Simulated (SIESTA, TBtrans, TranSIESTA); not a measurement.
# 7 atomic layers of Si(001), Si-terminated, between Al(100) leads (relaxed at zero bias, lead layers held): electron transport, part 3 of 4

Aim: how much does the transmission of 7 atomic layers of Si(001), Si-terminated, between Al(100) leads (relaxed at zero bias, lead layers held) hang on the level of theory, and what does each level cost? The current runs along the third cell vector; the first and last atoms are layers of the leads.

SIESTA 5.4.2, TranSIESTA 5.4.2 and TBtrans 5.4.2; PBE, numerical atomic orbitals (DZP), PseudoDojo norm-conserving files converted to PSML; other levels are named step by step (the session's first sound run).

So far, transmission at the Fermi level: step 5 (transmission at zero bias) 0.281. Also open channels of the lead: step 5 3.17.

## Step 7: Transmission at zero bias, case periodic cell

This step: PBE, numerical atomic orbitals (DZP), PseudoDojo norm-conserving files converted to PSML; Hamiltonian of the periodic cell between leads' self-energies (TBtrans 5.4.2).

Contents of TBT.fdf:

```
TS.Voltage 0 eV
TBT.HS DEV.TSHS
%block TBT.k
  12 0 0 0.0
  0 12 0 0.0
  0 0 1 0.0
%endblock TBT.k
%block TBT.Contour.line
  from -0.62 eV to 0.62 eV
  delta 0.04 eV
  method mid-rule
%endblock TBT.Contour.line
TBT.T.Bulk true
TBT.DOS.Gf true
TBT.T.Eig 0
TBT.Elecs.Eta 0.0001 eV
%include DEV.fdf
```

On the command line:

```
$ OMP_NUM_THREADS=1 mpirun -n 4 tbtrans TBT.fdf > periodic.tbt0.out
```

The log of the run:

```text
[set-up: chosen lines alone; mixer, timer, moment and ruler lines and repeats of a warning are left out throughout]
                           *  WELCOME TO TBtrans  *
reinit: Reading from file TBT.fdf
reinit: System Label: DEV
tbt: Number of transport k-points = 74
tbt: Electronic temperature (reference)             =  300.0000 K
tbt: No applied bias
tbt:           >> Electrodes <<
tbt: >> Left
tbt:   Chemical shift                               =    0.000000 eV
tbt:   Electronic temperature                       =  300.000000 K
[...]
tbt:   Electronic temperature                       =  300.000000 K
tbt:   Electrode self-energy imaginary Eta          =  0.1000E-03 eV
ts:              >> TBtrans contour <<
 Left principal cell is perfect!
 Right principal cell is perfect!
Region (17): [A]-device
  [ 9 -- 25 ]
  [ 1 -- 8 ]
  [ 9 -- 15 ]
  [ 26 -- 33 ]
  [ 19 -- 25 ]
Region (3): [TRI] device region
tbt: [memory] sum of electrode and sparse: 23.190 MB
tbt: Estimated file size of DEV.TBT.nc: 3.789 MB
[...]
Currents (ensure entire Fermi function window):
Left -> Right, V [V] / I [A]:  0.00000     V /  0.00000     A
Left -> Right, V [V] / P [W]:  0.00000     V /  0.00000     W
```

Elapsed: 73 s, on 4 MPI ranks of Arm Neoverse V2, shared host; peak memory 0.26 GiB.

One spin. Transmission against energy, zero at the Fermi level:

energy (eV), transmission and a bar from the least value:
```
   -0.600      0.278 ######
   -0.560      0.242 ##
   -0.520      0.245 ##
   -0.480      0.245 ##
   -0.440      0.234 
   -0.400      0.230 
   -0.360      0.244 ##
   -0.320      0.250 ###
   -0.280      0.250 ###
   -0.240      0.276 ######
   -0.200      0.273 ######
   -0.160      0.276 ######
   -0.120      0.282 #######
   -0.080      0.290 ########
   -0.040      0.284 #######
    0.000      0.280 #######
    0.040      0.308 ##########
    0.080      0.285 #######
    0.120      0.286 #######
    0.160      0.298 #########
    0.200      0.329 #############
    0.240      0.349 ################
    0.280      0.391 ######################
    0.320      0.417 #########################
    0.360      0.395 ######################
    0.400      0.394 ######################
    0.440      0.411 ########################
    0.480      0.418 #########################
    0.520      0.450 ##############################
    0.560      0.450 ##############################
    0.600      0.453 ##############################
```

The conductance is 0.289 G0, 0.81 % over that of the case PBE, DZP. Per area that is a resistance of 0.00730 Ω µm², or 6.64 fΩ m² once the contact resistance of the lead's 3.234 channels (thermal mean) is taken off.

## Step 8: Self-consistent junction, 0 V, case basis SZP, periodic cell

This step: PBE, numerical atomic orbitals (SZP), PseudoDojo norm-conserving files converted to PSML; periodic run of the junction (SIESTA 5.4.2).

Changed here: basis SZP, periodic cell. A smaller basis is cheaper as a rule and a larger one more complete; the conductance shows what that is worth. The electrode was run again at this level first.

Contents of DEV.fdf:

```
SystemLabel DEV
NumberOfAtoms 33
NumberOfSpecies 2
%block ChemicalSpeciesLabel
  1 13 Al
  2 14 Si
%endblock ChemicalSpeciesLabel
LatticeConstant 1.0 Ang
%block LatticeVectors
  4.040000 0.000000 0.000000
  0.000000 4.040000 0.000000
  0.000000 0.000000 34.708367
%endblock LatticeVectors
AtomicCoordinatesFormat Ang
%block AtomicCoordinatesAndAtomicSpecies
  0.000000 0.000000 1.010000 1
  2.020000 2.020000 1.010000 1
  2.020000 0.000000 3.030000 1
  0.000000 2.020000 3.030000 1
  0.000000 0.000000 5.050000 1
  2.020000 2.020000 5.050000 1
  2.020000 0.000000 7.070000 1
  0.000000 2.020000 7.070000 1
  0.000000 0.000000 8.941647 1
  2.020000 2.020000 9.031319 1
  2.020000 0.000000 10.886486 1
  -0.000000 2.020000 10.996257 1
  0.000000 0.000000 12.569575 2
  2.020000 -0.000000 13.831498 2
  2.020000 2.020000 15.084731 2
  0.000000 2.020000 16.345597 2
  0.000000 -0.000000 17.606912 2
  2.020000 0.000000 18.861696 2
  2.020000 2.020000 20.126554 2
  2.020000 0.000000 21.810282 1
  -0.000000 2.020000 21.700778 1
  0.000000 -0.000000 23.675303 1
  2.020000 2.020000 23.771045 1
  2.020000 0.000000 25.659926 1
  0.000000 2.020000 25.683565 1
  0.000000 0.000000 27.638367 1
  2.020000 2.020000 27.638367 1
  2.020000 0.000000 29.658367 1
  0.000000 2.020000 29.658367 1
  0.000000 0.000000 31.678367 1
  2.020000 2.020000 31.678367 1
  2.020000 0.000000 33.698367 1
  0.000000 2.020000 33.698367 1
%endblock AtomicCoordinatesAndAtomicSpecies
XC.Functional GGA
XC.Authors PBE
PAO.BasisSize SZP
PAO.EnergyShift 0.01 Ry
PAO.SplitNorm 0.15
Mesh.Cutoff 250 Ry
ElectronicTemperature 300 K
Spin non-polarized
MaxSCFIterations 200
SCF.MustConverge true
SCF.DM.Tolerance 0.0001
SCF.H.Tolerance 0.001 eV
SCF.Mixer.Method Pulay
SCF.Mixer.Weight 0.05
SCF.Mixer.History 10
WriteMullikenPop 1
%block kgrid.MonkhorstPack
  6 0 0 0.0
  0 6 0 0.0
  0 0 2 0.0
%endblock kgrid.MonkhorstPack
%block TS.Elecs
  Left
  Right
%endblock TS.Elecs
%block TS.Elec.Left
  HS ELEC.TSHS
  DM-init bulk
  chemical-potential Left
  semi-inf-direction -A3
  electrode-position 1
  bulk true
  Eta 0.0001 eV
  Out-of-core true
  tbt.Out-of-core false
%endblock TS.Elec.Left
%block TS.Elec.Right
  HS ELEC.TSHS
  DM-init bulk
  chemical-potential Right
  semi-inf-direction +A3
  electrode-position end -1
  bulk true
  Eta 0.0001 eV
  Out-of-core true
  tbt.Out-of-core false
%endblock TS.Elec.Right
%block TS.ChemPots
  Left
  Right
%endblock TS.ChemPots
%block TS.ChemPot.Left
  mu V/2
  contour.eq
    begin
      C-Left
      T-Left
    end
%endblock TS.ChemPot.Left
%block TS.Contour.C-Left
  part circle
  from -30.0 eV + V/2 to -10 kT + V/2
  points 25
  method g-legendre
%endblock TS.Contour.C-Left
%block TS.Contour.T-Left
  part tail
  from prev to inf
  points 10
  method g-fermi
%endblock TS.Contour.T-Left
%block TS.ChemPot.Right
  mu -V/2
  contour.eq
    begin
      C-Right
      T-Right
    end
%endblock TS.ChemPot.Right
%block TS.Contour.C-Right
  part circle
  from -30.0 eV - V/2 to -10 kT - V/2
  points 25
  method g-legendre
%endblock TS.Contour.C-Right
%block TS.Contour.T-Right
  part tail
  from prev to inf
  points 10
  method g-fermi
%endblock TS.Contour.T-Right
TS.Elecs.Neglect.Principal true
TS.Contours.Eq.Pole 2.5 eV
%block TS.Contours.nEq
  neq
%endblock TS.Contours.nEq
%block TS.Contour.nEq.neq
  part line
  from -|V|/2 - 5 kT to |V|/2 + 5 kT
  delta 0.02 eV
  method mid-rule
%endblock TS.Contour.nEq.neq
Diag.ParallelOverK true
SaveElectrostaticPotential true
DM.UseSaveDM true
SolutionMethod diagon
TS.HS.Save true
```

On the command line:

```
$ OMP_NUM_THREADS=1 mpirun -n 4 siesta DEV.fdf > szp.scf0.out
```

The log of the run:

```text
[...]
initatomlists: Number of atoms, orbitals, and projectors:     33   297   594
siesta: k-grid: Number of k-points = 46
Attempting to read DM from file... Failed...
InitMesh: MESH = 40 x 40 x 360 = 576000
[...]
iscf     Eharris(eV)        E_KS(eV)     FreeEng(eV)     dDmax    Ef(eV) dHmax(eV)
[...]
scf:   17    -2430.948258    -2430.948251    -2430.972219  0.000072 -4.581295  0.001423
   scf:   18    -2430.948254    -2430.948253    -2430.972220  0.000056 -4.581247  0.001250
   scf:   19    -2430.948262    -2430.948258    -2430.972222  0.000109 -4.581256  0.000429
   scf:   20    -2430.948260    -2430.948259    -2430.972222  0.000020 -4.581262  0.000306
[...]
SCF Convergence by DM+H criterion
max |DM_out - DM_in|         :     0.0000199990
max |H_out - H_in|      (eV) :     0.0003064697
SCF cycle converged after 20 iterations
siesta:         Total =   -2430.948259
siesta:         Fermi =      -4.581262
Job completed
```

Run time: 78 s. Hardware: 4 MPI ranks; peak memory 1.4 GiB.

Counted from each run's Fermi level, the end layer's on-site energies lie 0.032 eV from those of the bulk electrode, a small step on average. The largest force on an atom between the electrode layers is 0.30 eV/Å.

## Step 9: T(E) at 0 V, case basis SZP, periodic cell

This step: PBE, numerical atomic orbitals (SZP), PseudoDojo norm-conserving files converted to PSML; Hamiltonian of the periodic cell between leads' self-energies (TBtrans 5.4.2).

TBT.fdf is that of step 7.

On the command line:

```
$ OMP_NUM_THREADS=1 mpirun -n 4 tbtrans TBT.fdf > szp.tbt0.out
```

The log of the run:

```text
[set-up: chosen lines alone; mixer, timer, moment and ruler lines and repeats of a warning are left out throughout]
                           *  WELCOME TO TBtrans  *
reinit: Reading from file TBT.fdf
reinit: System Label: DEV
tbt: Number of transport k-points = 74
tbt: Electronic temperature (reference)             =  300.0000 K
tbt: No applied bias
tbt:           >> Electrodes <<
tbt: >> Left
tbt:   Chemical shift                               =    0.000000 eV
tbt:   Electronic temperature                       =  300.000000 K
[...]
tbt:   Electronic temperature                       =  300.000000 K
tbt:   Electrode self-energy imaginary Eta          =  0.1000E-03 eV
ts:              >> TBtrans contour <<
 Left principal cell is perfect!
 Right principal cell is perfect!
Region (17): [A]-device
  [ 9 -- 25 ]
  [ 1 -- 8 ]
  [ 9 -- 15 ]
  [ 26 -- 33 ]
  [ 19 -- 25 ]
Region (3): [TRI] device region
tbt: [memory] sum of electrode and sparse: 13.899 MB
tbt: Estimated file size of DEV.TBT.nc: 2.633 MB
[...]
Currents (ensure entire Fermi function window):
Left -> Right, V [V] / I [A]:  0.00000     V /  0.00000     A
Left -> Right, V [V] / P [W]:  0.00000     V /  0.00000     W
```

The job ended after 27 s (4 MPI ranks; peak memory 0.26 GiB).

One spin. Table of transmission by energy, zero at the Fermi level:

| energy (eV) | transmission |
| --- | --- |
| -0.600 | 0.249 |
| -0.560 | 0.214 |
| -0.480 | 0.215 |
| -0.440 | 0.206 |
| -0.360 | 0.191 |
| -0.320 | 0.220 |
| -0.240 | 0.225 |
| -0.200 | 0.240 |
| -0.160 | 0.238 |
| -0.080 | 0.257 |
| -0.040 | 0.253 |
| 0.000 | 0.247 |
| 0.040 | 0.273 |
| 0.080 | 0.265 |
| 0.160 | 0.269 |
| 0.200 | 0.285 |
| 0.240 | 0.300 |
| 0.320 | 0.359 |
| 0.360 | 0.355 |
| 0.440 | 0.369 |
| 0.480 | 0.363 |
| 0.560 | 0.409 |
| 0.600 | 0.406 |

The conductance is 0.256 G0, 11 % under that of the case PBE, DZP. Per area that is a resistance of 0.00823 Ω µm², or 7.57 fΩ m² once the contact resistance of the lead's 3.210 channels (thermal mean) is taken off.

## Step 10: Self-consistent junction, 0 V, case functional LDA, periodic cell

This step: LDA, numerical atomic orbitals (DZP), PseudoDojo norm-conserving files converted to PSML; periodic run of the junction (SIESTA 5.4.2).

Changed here: functional LDA, periodic cell. The functional moves the levels of the channel against the Fermi level. The electrode was run again at this level first.

Edit DEV.fdf of step 8 so:

```diff
@@ -49,5 +49,5 @@
 %endblock AtomicCoordinatesAndAtomicSpecies
-XC.Functional GGA
-XC.Authors PBE
-PAO.BasisSize SZP
+XC.Functional LDA
+XC.Authors PW92
+PAO.BasisSize DZP
 PAO.EnergyShift 0.01 Ry
```

On the command line:

```
$ OMP_NUM_THREADS=1 mpirun -n 4 siesta DEV.fdf > lda.scf0.out
```

The log of the run:

```text
[...]
initatomlists: Number of atoms, orbitals, and projectors:     33   429   594
siesta: k-grid: Number of k-points = 46
Attempting to read DM from file... Failed...
InitMesh: MESH = 40 x 40 x 360 = 576000
[...]
iscf     Eharris(eV)        E_KS(eV)     FreeEng(eV)     dDmax    Ef(eV) dHmax(eV)
[...]
scf:   17    -2479.057756    -2479.057723    -2479.079646  0.000388 -4.762422  0.004385
   scf:   18    -2479.057765    -2479.057744    -2479.079661  0.000429 -4.762771  0.002457
   scf:   19    -2479.057753    -2479.057749    -2479.079663  0.000080 -4.762852  0.001457
   scf:   20    -2479.057756    -2479.057752    -2479.079664  0.000085 -4.762943  0.000868
[...]
SCF Convergence by DM+H criterion
max |DM_out - DM_in|         :     0.0000851544
max |H_out - H_in|      (eV) :     0.0008679762
SCF cycle converged after 20 iterations
siesta:         Total =   -2479.057752
siesta:         Fermi =      -4.762943
Job completed
```

Run time: 2.3 min. Hardware: 4 MPI ranks; peak memory 1.7 GiB.

Counted from each run's Fermi level, the end layer's on-site energies lie 0.039 eV from those of the bulk electrode, a small step on average.

## Step 11: T(E) at 0 V, case functional LDA, periodic cell

This step: LDA, numerical atomic orbitals (DZP), PseudoDojo norm-conserving files converted to PSML; Hamiltonian of the periodic cell between leads' self-energies (TBtrans 5.4.2).

TBT.fdf is that of step 9.

On the command line:

```
$ OMP_NUM_THREADS=1 mpirun -n 4 tbtrans TBT.fdf > lda.tbt0.out
```

The log of the run:

```text
[set-up: chosen lines alone; mixer, timer, moment and ruler lines and repeats of a warning are left out throughout]
                           *  WELCOME TO TBtrans  *
reinit: Reading from file TBT.fdf
reinit: System Label: DEV
tbt: Number of transport k-points = 74
tbt: Electronic temperature (reference)             =  300.0000 K
tbt: No applied bias
tbt:           >> Electrodes <<
tbt: >> Left
tbt:   Chemical shift                               =    0.000000 eV
tbt:   Electronic temperature                       =  300.000000 K
[...]
tbt:   Electronic temperature                       =  300.000000 K
tbt:   Electrode self-energy imaginary Eta          =  0.1000E-03 eV
ts:              >> TBtrans contour <<
 Left principal cell is perfect!
 Right principal cell is perfect!
Region (17): [A]-device
  [ 9 -- 25 ]
  [ 1 -- 8 ]
  [ 9 -- 15 ]
  [ 26 -- 33 ]
  [ 19 -- 25 ]
Region (3): [TRI] device region
tbt: [memory] sum of electrode and sparse: 23.190 MB
tbt: Estimated file size of DEV.TBT.nc: 3.789 MB
[...]
Currents (ensure entire Fermi function window):
Left -> Right, V [V] / I [A]:  0.00000     V /  0.00000     A
Left -> Right, V [V] / P [W]:  0.00000     V /  0.00000     W
```

Elapsed: 72 s, on 4 MPI ranks; peak memory 0.28 GiB.

One spin. The transmission by energy, zero at the Fermi level:

| energy (eV) | transmission |
| --- | --- |
| -0.600 | 0.297 |
| -0.560 | 0.284 |
| -0.480 | 0.262 |
| -0.440 | 0.265 |
| -0.360 | 0.278 |
| -0.320 | 0.266 |
| -0.240 | 0.289 |
| -0.200 | 0.292 |
| -0.160 | 0.299 |
| -0.080 | 0.314 |
| -0.040 | 0.305 |
| 0.000 | 0.300 |
| 0.040 | 0.327 |
| 0.080 | 0.307 |
| 0.160 | 0.325 |
| 0.200 | 0.358 |
| 0.240 | 0.382 |
| 0.280 | 0.443 |
| 0.320 | 0.421 |
| 0.360 | 0.414 |
| 0.440 | 0.442 |
| 0.480 | 0.500 |
| 0.560 | 0.475 |
| 0.600 | 0.483 |

The conductance is 0.309 G0, 8.0 % over that of the case PBE, DZP. Per area that is a resistance of 0.00681 Ω µm², or 6.17 fΩ m² once the contact resistance of the lead's 3.304 channels (thermal mean) is taken off.

## Step 12: The junction at zero bias

This step: PBE, numerical atomic orbitals (DZP), PseudoDojo norm-conserving files converted to PSML; periodic run of the junction (SIESTA 5.4.2).

 The transverse mesh named in this case acts in the transmission step alone.

Edit DEV.fdf of step 10 so:

```diff
@@ -49,4 +49,4 @@
 %endblock AtomicCoordinatesAndAtomicSpecies
-XC.Functional LDA
-XC.Authors PW92
+XC.Functional GGA
+XC.Authors PBE
 PAO.BasisSize DZP
```

On the command line:

```
$ OMP_NUM_THREADS=1 mpirun -n 4 siesta DEV.fdf > dense.scf0.out
```

The log of the run:

```text
[...]
initatomlists: Number of atoms, orbitals, and projectors:     33   429   594
siesta: k-grid: Number of k-points = 46
Attempting to read DM from file... Failed...
InitMesh: MESH = 40 x 40 x 360 = 576000
[...]
iscf     Eharris(eV)        E_KS(eV)     FreeEng(eV)     dDmax    Ef(eV) dHmax(eV)
[...]
scf:   16    -2440.937243    -2440.937207    -2440.960774  0.000350 -4.565647  0.004146
   scf:   17    -2440.937292    -2440.937250    -2440.960802  0.000555 -4.565992  0.002930
   scf:   18    -2440.937272    -2440.937261    -2440.960807  0.000210 -4.566127  0.001524
   scf:   19    -2440.937271    -2440.937266    -2440.960808  0.000077 -4.566190  0.000861
[...]
SCF Convergence by DM+H criterion
max |DM_out - DM_in|         :     0.0000773194
max |H_out - H_in|      (eV) :     0.0008612080
SCF cycle converged after 19 iterations
siesta:         Total =   -2440.937266
siesta:         Fermi =      -4.566190
Job completed
```

Run time: 2.2 min. Hardware: 4 MPI ranks; peak memory 1.7 GiB.

Counted from each run's Fermi level, the end layer's on-site energies lie 0.029 eV from those of the bulk electrode, a small step on average.

(Continued in part 4 of 4.)

[Logs are printed without paths, hosts, clocks, repeated set-up lines and the standing remarks that a program may print on its own settings, such as how far it seeks lower states.]

[Hosts, paths, dates, database ids (printed as entryN), source tags and the programs' standing remarks are cut or masked in the printed files.]

[The hand estimate by Mott's formula is printed only where it lies within 25 % of the full integral.]
